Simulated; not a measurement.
# Scatterers in a linear Be chain, part 2 of 5

Wanted: T(E), conductance and thermopower of the chain with each of a few defects.

DFT PBE, plane waves, PAW; relaxation of a chain's period (the session's first sound run).

So far. Step 2 (Relaxing the period): The cell's length comes to 2.156 Å with no moment. That is +21 % against the start, more than a small adjustment.

**3. The perfect wire**

This step: DFT PBE, plane waves, PAW; channels and complex bands of a perfect chain.

At the relaxed period the Bloch states of the perfect chain are found at each energy: those that move forward count the open channels, and those that decay describe how a disturbance dies away inside the wire itself. An energy step of 0.035 eV is under the 0.039 eV that the program asks for its thermal average at 300 K.

Contents of input.yaml:

```yaml
crystal:
  lattice:
    - [7.5, 0.0, 0.0]
    - [0.0, 7.5, 0.0]
    - [0.0, 0.0, 2.1555388426]
  atoms:
    - { symbol: Be, position: [0.5, 0.5, 0.0] }
kpoints:
  mp_grid: { grid: [1, 1, 38] }
scf:
  occupations: { method: fermi_dirac, width: 0.05 }
hamiltonian:
  xc: pbe
output:
  transmission:
    e_range: [-2, 2]
    de: 0.035
    kmesh: [1, 1]
    reduced_basis: true
    leads: [[0, 0]]
```

Started as:

```console
$ dft run input.yaml --threads 4 --pin off --max-ram 8192MiB --backend cpu --events-out ev --progress --plain --runs-dir out
```

Numbers of over 12 decimals in the logs are rounded to 6 here.

What it wrote:

```text
[...]
Crystal: 1 atoms, lattice volume = 121.249 Å³
Basis set: ecut = 420 eV, 2351 PW (Γ)
Bands: 5, of which v1, the nominal top of the filled ones, is band 1 counted from 1 (0 counted from 0)
Symmetry: 16 space group operations
[...]
k-points: 20 of 38
[...]
SCF iter   1: F=—  HF=-90.395913 eV  |F-HF|=—  |Δ(HF+E_count)|=         —  Δρ=4.44e-3  dr2=4.25e-2  ethr=1.77e-3  ⟨swp⟩=5.2  Hψ=1087  notcnv=0
[...]
SCF iter   6: F=-90.385003 eV  HF=-90.385003 eV  |F-HF|=8.22e-10  |Δ(HF+E_count)|=   6.18e-8  Δρ=9.65e-7  dr2=1.73e-9  ethr=5.00e-9  ⟨swp⟩=3.4  Hψ=461  notcnv=0
SCF 1 converged in 6 iterations: F = -90.385003 eV  dr2 = 1.73e-9
[...]
transmission: 3 of 18 steps passed
transmission: 6 of 18 steps passed
[...]
transmission: 18 of 18 steps passed
Second SCF, for the conductance: iteration 1, dr2 1.645e-5 eV
Second SCF, for the conductance: iteration 2, dr2 1.526e-6 eV
Second SCF, for the conductance: iteration 3, dr2 1.948e-8 eV
transmission: 3 of 18 steps passed
transmission: 6 of 18 steps passed
[...]
transmission: 18 of 18 steps passed
SCF converged after 6 iterations
Free energy (F): -90.385003 eV
[...]
Internal energy: -90.383403 eV  (E = F + TS)
E sigma→0 (E₀):  -90.384203 eV
Entropy (-TS):   -0.001600 eV (-1.600 meV/atom)
Fermi energy:    -2.366665 eV
[...]
--- Band table (eV; the first three rows and the last of 20) ---
[...]
--- Transmission ---
  basis      : 497 plane waves across, 3 finite elements along
  points     : 1, standing for a mesh of 1 x 1
  filling    : by a second SCF (3 iterations) under fermi_dirac of width 0.025852 eV on a mesh of 1 x 1 x 49, whose Fermi level is -2.344933 eV
  energies   : 115 from -2.000000 to 1.990000 eV about the Fermi level, 0.035000 eV apart; the leads are filled to 0.000000 eV, and channels, transmission and decay are at -0.005000 eV
  crystal 0  : Be1, at the sites [0, 0], period 2.1555 Å: whole cells are its period
    offset         : up to 0.0000 Å between an atom of the period and one for which it stands
    filled         : 0.1 meV over the level at which it is neutral
    channels       : 0.000000e0 a spin
    conductance    : 1.9499e11 S/m² at 300 K; may be off by some 0.4 % by where its bands' edges are placed, 0.1 % from the distance to neutral
    slowest decay  : 0.1316 /Å at (0.0000, 0.0000)
```

Run time: 13 s. Hardware: 4 threads of Arm Neoverse V1, shared host; peak memory 0.35 GiB.

In the SCF lines HF is the Harris–Foulkes energy and dr2 the Hartree energy of the density residual, in eV; the loop may stop once dr2 is under the threshold and the program's other checks hold. Hψ counts applications of the Hamiltonian.

This step gave:

```
channels at the energy nearest the Fermi level, one spin        : 0
conductance of the lead as this run defines it                  : 0.001416 G₀
slowest decay in the lead at the energy nearest the Fermi level : 0.1316 Å⁻¹
band gap                                                        : 0.3979 eV
```

The open channels of the lead, one spin by energy, zero at the Fermi level:

| energy (eV) | open channels of the lead, one spin |
| --- | --- |
| -2.000 | 1 |
| -1.895 | 1 |
| -1.790 | 1 |
| -1.685 | 1 |
| -1.615 | 1 |
| -1.510 | 1 |
| -1.405 | 1 |
| -1.300 | 1 |
| -1.195 | 1 |
| -1.090 | 1 |
| -0.985 | 1 |
| -0.915 | 1 |
| -0.810 | 1 |
| -0.705 | 1 |
| -0.600 | 1 |
| -0.495 | 1 |
| -0.390 | 1 |
| -0.285 | 1 |
| -0.215 | 1 |
| -0.110 | 0 |
| -0.005 | 0 |
| 0.100 | 0 |
| 0.205 | 0 |
| 0.310 | 2 |
| 0.415 | 2 |
| 0.485 | 2 |
| 0.590 | 2 |
| 0.695 | 2 |
| 0.800 | 2 |
| 0.905 | 2 |
| 1.010 | 2 |
| 1.115 | 2 |
| 1.185 | 2 |
| 1.290 | 2 |
| 1.395 | 2 |
| 1.500 | 2 |
| 1.605 | 2 |
| 1.710 | 2 |
| 1.815 | 2 |
| 1.885 | 2 |

The slowest values at each energy, most degenerate partners merged, listed up to 1.5 1/Å. Table of Im kz of the slowest decaying states by energy, zero at the Fermi level:

| energy (eV) | decay 1 (Å⁻¹) | decay 2 (Å⁻¹) | decay 3 (Å⁻¹) | decay 4 (Å⁻¹) |
| --- | --- | --- | --- | --- |
| -2.000 | 0.772 | 1.12 | 1.25 | 1.41 |
| -1.790 | 0.734 | 1.10 | 1.23 | 1.40 |
| -1.615 | 0.702 | 1.08 | 1.21 | 1.38 |
| -1.405 | 0.660 | 1.05 | 1.18 | 1.36 |
| -1.195 | 0.616 | 1.02 | 1.16 | 1.34 |
| -0.985 | 0.568 | 0.993 | 1.14 | 1.32 |
| -0.810 | 0.525 | 0.968 | 1.12 | 1.30 |
| -0.600 | 0.468 | 0.938 | 1.09 | 1.28 |
| -0.390 | 0.403 | 0.906 | 1.07 | 1.26 |
| -0.215 | 0.340 | 0.879 | 1.04 | 1.24 |
| -0.005 | 0.132 | 0.242 | 0.845 | 1.02 |
| 0.205 | 0.0441 | 0.188 | 0.810 | 0.989 |
| 0.415 | 0.226 | 0.774 | 0.961 | 1.17 |
| 0.590 | 0.250 | 0.742 | 0.937 | 1.15 |
| 0.800 | 0.273 | 0.701 | 0.907 | 1.12 |
| 1.010 | 0.290 | 0.658 | 0.876 | 1.10 |
| 1.185 | 0.302 | 0.620 | 0.849 | 1.08 |
| 1.395 | 0.312 | 0.571 | 0.816 | 1.05 |
| 1.605 | 0.320 | 0.517 | 0.782 | 1.03 |
| 1.815 | 0.324 | 0.457 | 0.746 | 0.998 |

By hand: the program gives 1.9499 × 10^11 S/m² over the cell's cross-section of 56.25 Å² = 5.625 × 10^-19 m², so one cell conducts 1.097 × 10^-7 S. Divided by G0 = 2e²/h = 7.748 × 10^-5 S this is 0.00142 G0, a resistance of 9117 kΩ.

At the computed energy nearest the Fermi level there are 0 channels a spin, and the thermal average gives 0.00142 G₀; the gap is 0.40 eV.

**4. Relaxation of the scattering region, 18 atoms, spin none, defect HH set into the chain**

This step: DFT PBE, plane waves, PAW; relaxation of a junction in a chain, ends held.

System of this step: linear Be chain, HH set into the chain. The cell holds 18 atoms: 16 Be and 2 H. Its edges and angles: a = 7.500 Å, b = 7.500 Å, c = 35.966 Å, α = 90.0°, β = 90.0°, γ = 90.0°. Regions: held atoms, 7 atoms (7 Be); free atoms, 11 atoms (9 Be and 2 H). Vacuum lies along a and b. The structure's axis is c.

11 atoms at the defect are free to relax, while 7 stay where the perfect chain has them, so that the ends still repeat as a lead.

Contents of input.yaml:

```yaml
crystal:
  lattice:
    - [7.5, 0.0, 0.0]
    - [0.0, 7.5, 0.0]
    - [0.0, 0.0, 35.9660214809]
  atoms:
    - { symbol: Be, position: [0.5, 0.5, 0.0] }
    - { symbol: Be, position: [0.5, 0.5, 0.059932646] }
    - { symbol: Be, position: [0.5, 0.5, 0.119865293] }
    - { symbol: Be, position: [0.5, 0.5, 0.179797939] }
    - { symbol: Be, position: [0.5, 0.5, 0.239730585] }
    - { symbol: Be, position: [0.5, 0.5, 0.299663231] }
    - { symbol: Be, position: [0.5, 0.5, 0.359595878] }
    - { symbol: Be, position: [0.5, 0.5, 0.419528524] }
    - { symbol: Be, position: [0.5, 0.5, 0.47946117] }
    - { symbol: Be, position: [0.5, 0.5, 0.580471476] }
    - { symbol: Be, position: [0.5, 0.5, 0.640404122] }
    - { symbol: Be, position: [0.5, 0.5, 0.700336769] }
    - { symbol: Be, position: [0.5, 0.5, 0.760269415] }
    - { symbol: Be, position: [0.5, 0.5, 0.820202061] }
    - { symbol: Be, position: [0.5, 0.5, 0.880134707] }
    - { symbol: Be, position: [0.5, 0.5, 0.940067354] }
    - { symbol: H, position: [0.5, 0.5, 0.513006721] }
    - { symbol: H, position: [0.5, 0.5, 0.536640138] }
kpoints:
  mp_grid: { grid: [1, 1, 2] }
scf:
  occupations: { method: fermi_dirac, width: 0.05 }
hamiltonian:
  xc: pbe
relax:
  constraints: [{ sites: [0, 1, 2, 3, 13, 14, 15] }]
  f_tol: 0.03
  max_steps: 40
```

What it wrote:

```text
[...]
Crystal: 18 atoms, lattice volume = 2023.089 Å³
Basis set: ecut = 420 eV, 39577 PW (Γ), exchange–correlation on 108×108×486 points (8 copies of the dense FFT grid, shifted against one another)
Bands: 35, of which v1, the nominal top of the filled ones, is band 17 counted from 1 (16 counted from 0)
Symmetry: 8 space group operations
[...]
k-points: 2
[...]
SCF iter   1: F=—  HF=-1476.265222 eV  |F-HF|=—  |Δ(HF+E_count)|=         —  Δρ=5.48e-3  dr2=1.13e0  ethr=1.77e-3  ⟨swp⟩=19.5  Hψ=668  notcnv=0  defer=2
[...]
SCF iter   9: F=-1475.959055 eV  HF=-1475.959069 eV  |F-HF|=1.45e-5  |Δ(HF+E_count)|=   7.82e-6  Δρ=9.41e-6  dr2=1.67e-5  ethr=6.62e-8  ⟨swp⟩=6.0  Hψ=215  notcnv=0
SCF 1 converged in 9 iterations: F = -1475.959055 eV  dr2 = 1.67e-5
[...]
relax step   1: F+E_penalty+E_count = -1475.95905496 eV  Δ(F+E_penalty+E_count) = +0.000e0 eV  max|allowed force component| = 5.646e0 eV/Å  Δτ_max = 0.0000 Å  (9 SCF iters, dr2 threshold 2.25e-5 eV, accepted)
[...]
SCF iter   7: F=-1477.255411 eV  HF=-1477.255467 eV  |F-HF|=5.66e-5  |Δ(HF+E_count)|=   3.39e-5  Δρ=1.44e-5  dr2=6.26e-5  ethr=2.94e-7  ⟨swp⟩=3.0  Hψ=237  notcnv=0
SCF 2 converged in 7 iterations: F = -1477.255411 eV  dr2 = 6.26e-5
[...]
relax step   2: F+E_penalty+E_count = -1477.25541074 eV  Δ(F+E_penalty+E_count) = -1.296e0 eV  max|allowed force component| = 3.346e0 eV/Å  Δτ_max = 0.1998 Å  (7 SCF iters, dr2 threshold 1.00e-4 eV, accepted)
[...]
SCF iter   7: F=-1477.831109 eV  HF=-1477.831117 eV  |F-HF|=7.76e-6  |Δ(HF+E_count)|=   9.66e-6  Δρ=7.61e-6  dr2=9.33e-6  ethr=1.69e-7  ⟨swp⟩=4.5  Hψ=168  notcnv=0
SCF 3 converged in 7 iterations: F = -1477.831109 eV  dr2 = 9.33e-6
[...]
relax step   3: F+E_penalty+E_count = -1477.83110898 eV  Δ(F+E_penalty+E_count) = -5.757e-1 eV  max|allowed force component| = 1.368e0 eV/Å  Δτ_max = 0.1949 Å  (7 SCF iters, dr2 threshold 1.00e-4 eV, accepted)
[...]
relax step   4: F+E_penalty+E_count = -1478.08333730 eV  Δ(F+E_penalty+E_count) = -2.522e-1 eV  max|allowed force component| = 1.779e-1 eV/Å  Δτ_max = 0.1975 Å  (6 SCF iters, dr2 threshold 1.00e-4 eV, accepted)
[...]
relax step   5: F+E_penalty+E_count = -1478.09604517 eV  Δ(F+E_penalty+E_count) = -1.271e-2 eV  max|allowed force component| = 1.112e-1 eV/Å  Δτ_max = 0.0349 Å  (7 SCF iters, dr2 threshold 1.98e-6 eV, accepted)
SCF iter   1: F=—  HF=-1478.100623 eV  |F-HF|=—  |Δ(HF+E_count)|=         —  Δρ=6.58e-4  dr2=6.55e-3  ethr=2.02e-4  ⟨swp⟩=2.5  Hψ=170  notcnv=0  defer=4
[...]
SCF iter   9: F=-1478.100644 eV  HF=-1478.100644 eV  |F-HF|=8.66e-8  |Δ(HF+E_count)|=   5.21e-8  Δρ=4.94e-7  dr2=9.33e-8  ethr=2.94e-10  ⟨swp⟩=3.0  Hψ=226  notcnv=0
SCF 6 converged in 9 iterations: F = -1478.100644 eV  dr2 = 9.33e-8
[...]
relax step   6: F+E_penalty+E_count = -1478.10064392 eV  Δ(F+E_penalty+E_count) = -4.599e-3 eV  max|allowed force component| = 7.198e-3 eV/Å  Δτ_max = 0.0294 Å  (9 SCF iters, accepted)
SCF converged after 9 iterations
Free energy (F): -1478.100644 eV
[...]
Internal energy: -1478.076644 eV  (E = F + TS)
E sigma→0 (E₀):  -1478.088644 eV
Entropy (-TS):   -0.024000 eV (-1.333 meV/atom)
Fermi energy:    -2.491692 eV
[...]
--- Forces (eV/Å), atoms counted from 1 ---
  atom   1  Be     0.00000000     0.00000000    -0.00007536
  atom   2  Be     0.00000000     0.00000000    -0.00189792
  atom   3  Be     0.00000000     0.00000000    -0.00410067
  atom   4  Be     0.00000000     0.00000000    -0.55933706
  atom   5  Be    -0.00000000     0.00000000    -0.00070557
  atom   6  Be     0.00000000     0.00000000    -0.00214975
  atom   7  Be    -0.00000000     0.00000000    -0.00412983
  atom   8  Be     0.00000000     0.00000000    -0.00139109
  atom   9  Be    -0.00000000     0.00000000    -0.00701012
  atom  10  Be    -0.00000000     0.00000000     0.00719832
  atom  11  Be    -0.00000000     0.00000000     0.00100725
  atom  12  Be     0.00000000     0.00000000     0.00185048
  atom  13  Be     0.00000000     0.00000000     0.00090204
  atom  14  Be     0.00000000     0.00000000     0.56169005
  atom  15  Be     0.00000000     0.00000000     0.00401950
  atom  16  Be    -0.00000000     0.00000000     0.00176496
  atom  17  H      0.00000000     0.00000000    -0.00132775
  atom  18  H      0.00000000     0.00000000     0.00368233
  max |Σ_I F_I| component: 1.02e-5 eV/Å
--- Relaxed structure (6 steps of the walk, 6 accepted, 0 SCFs on fresh bases) ---
  F+E_penalty+E_count = -1478.10064392 eV   max|allowed force component| = 7.198e-3 eV/Å
  atoms:
    - { symbol: Be, position: [0.5, 0.5, 0.0] }
    - { symbol: Be, position: [0.5, 0.5, 0.059933] }
    - { symbol: Be, position: [0.5, 0.5, 0.119865] }
    - { symbol: Be, position: [0.5, 0.5, 0.179797939] }
    - { symbol: Be, position: [0.5, 0.5, 0.237415] }
    - { symbol: Be, position: [0.5, 0.5, 0.295045] }
    - { symbol: Be, position: [0.5, 0.5, 0.352663] }
    - { symbol: Be, position: [0.5, 0.5, 0.410184] }
    - { symbol: Be, position: [0.5, 0.5, 0.467324] }
    - { symbol: Be, position: [0.5, 0.5, 0.590316] }
    - { symbol: Be, position: [0.5, 0.5, 0.647462] }
    - { symbol: Be, position: [0.5, 0.5, 0.704987] }
    - { symbol: Be, position: [0.5, 0.5, 0.762594] }
    - { symbol: Be, position: [0.5, 0.5, 0.820202] }
    - { symbol: Be, position: [0.5, 0.5, 0.880135] }
    - { symbol: Be, position: [0.5, 0.5, 0.940067] }
    - { symbol: H, position: [0.5, 0.5, 0.504040] }
    - { symbol: H, position: [0.5, 0.5, 0.553598] }
```

Elapsed: 20 s, on 4 threads; peak memory 1.6 GiB; 76 s of CPU time.

Step by step:

| step | energy less that of the first step (eV) | largest force component (eV/Å) |
| --- | --- | --- |
| 1 | 0.0000 | 5.6457 |
| 2 | -1.2964 | 3.3461 |
| 3 | -1.8721 | 1.3682 |
| 4 | -2.1243 | 0.1779 |
| 5 | -2.1370 | 0.1112 |
| 6 | -2.1416 | 0.0072 |

Forces are held to the 8 operations that the run works with; a distortion that breaks them can't arise in this run.

The atoms that moved most (Å):

| atom | dx | dy | dz | length |
| --- | --- | --- | --- | --- |
| H18 | 0.000 | 0.000 | 0.610 | 0.610 |
| Be9 | 0.000 | 0.000 | -0.437 | 0.437 |
| Be10 | 0.000 | 0.000 | 0.354 | 0.354 |
| Be8 | 0.000 | 0.000 | -0.336 | 0.336 |
| H17 | 0.000 | 0.000 | -0.323 | 0.323 |
| Be11 | 0.000 | 0.000 | 0.254 | 0.254 |
| Be7 | 0.000 | 0.000 | -0.249 | 0.249 |
| Be12 | 0.000 | 0.000 | 0.167 | 0.167 |

This step gave:

* energy at zero smearing: -1478.0886 eV

The largest force component on a free atom ends at 0.007 eV/Å, under the limit of 0.03. The first H ends nearest to Be at 1.32 Å.

(Part 2 of 5 ends here.)

[Logs are printed without paths, hosts, clocks, repeated set-up lines and the standing remarks that a program may print on its own settings, such as how far it seeks lower states.]

[Hosts, paths, dates, database ids (printed as entryN), source tags and the programs' standing remarks are cut or masked in the printed files.]
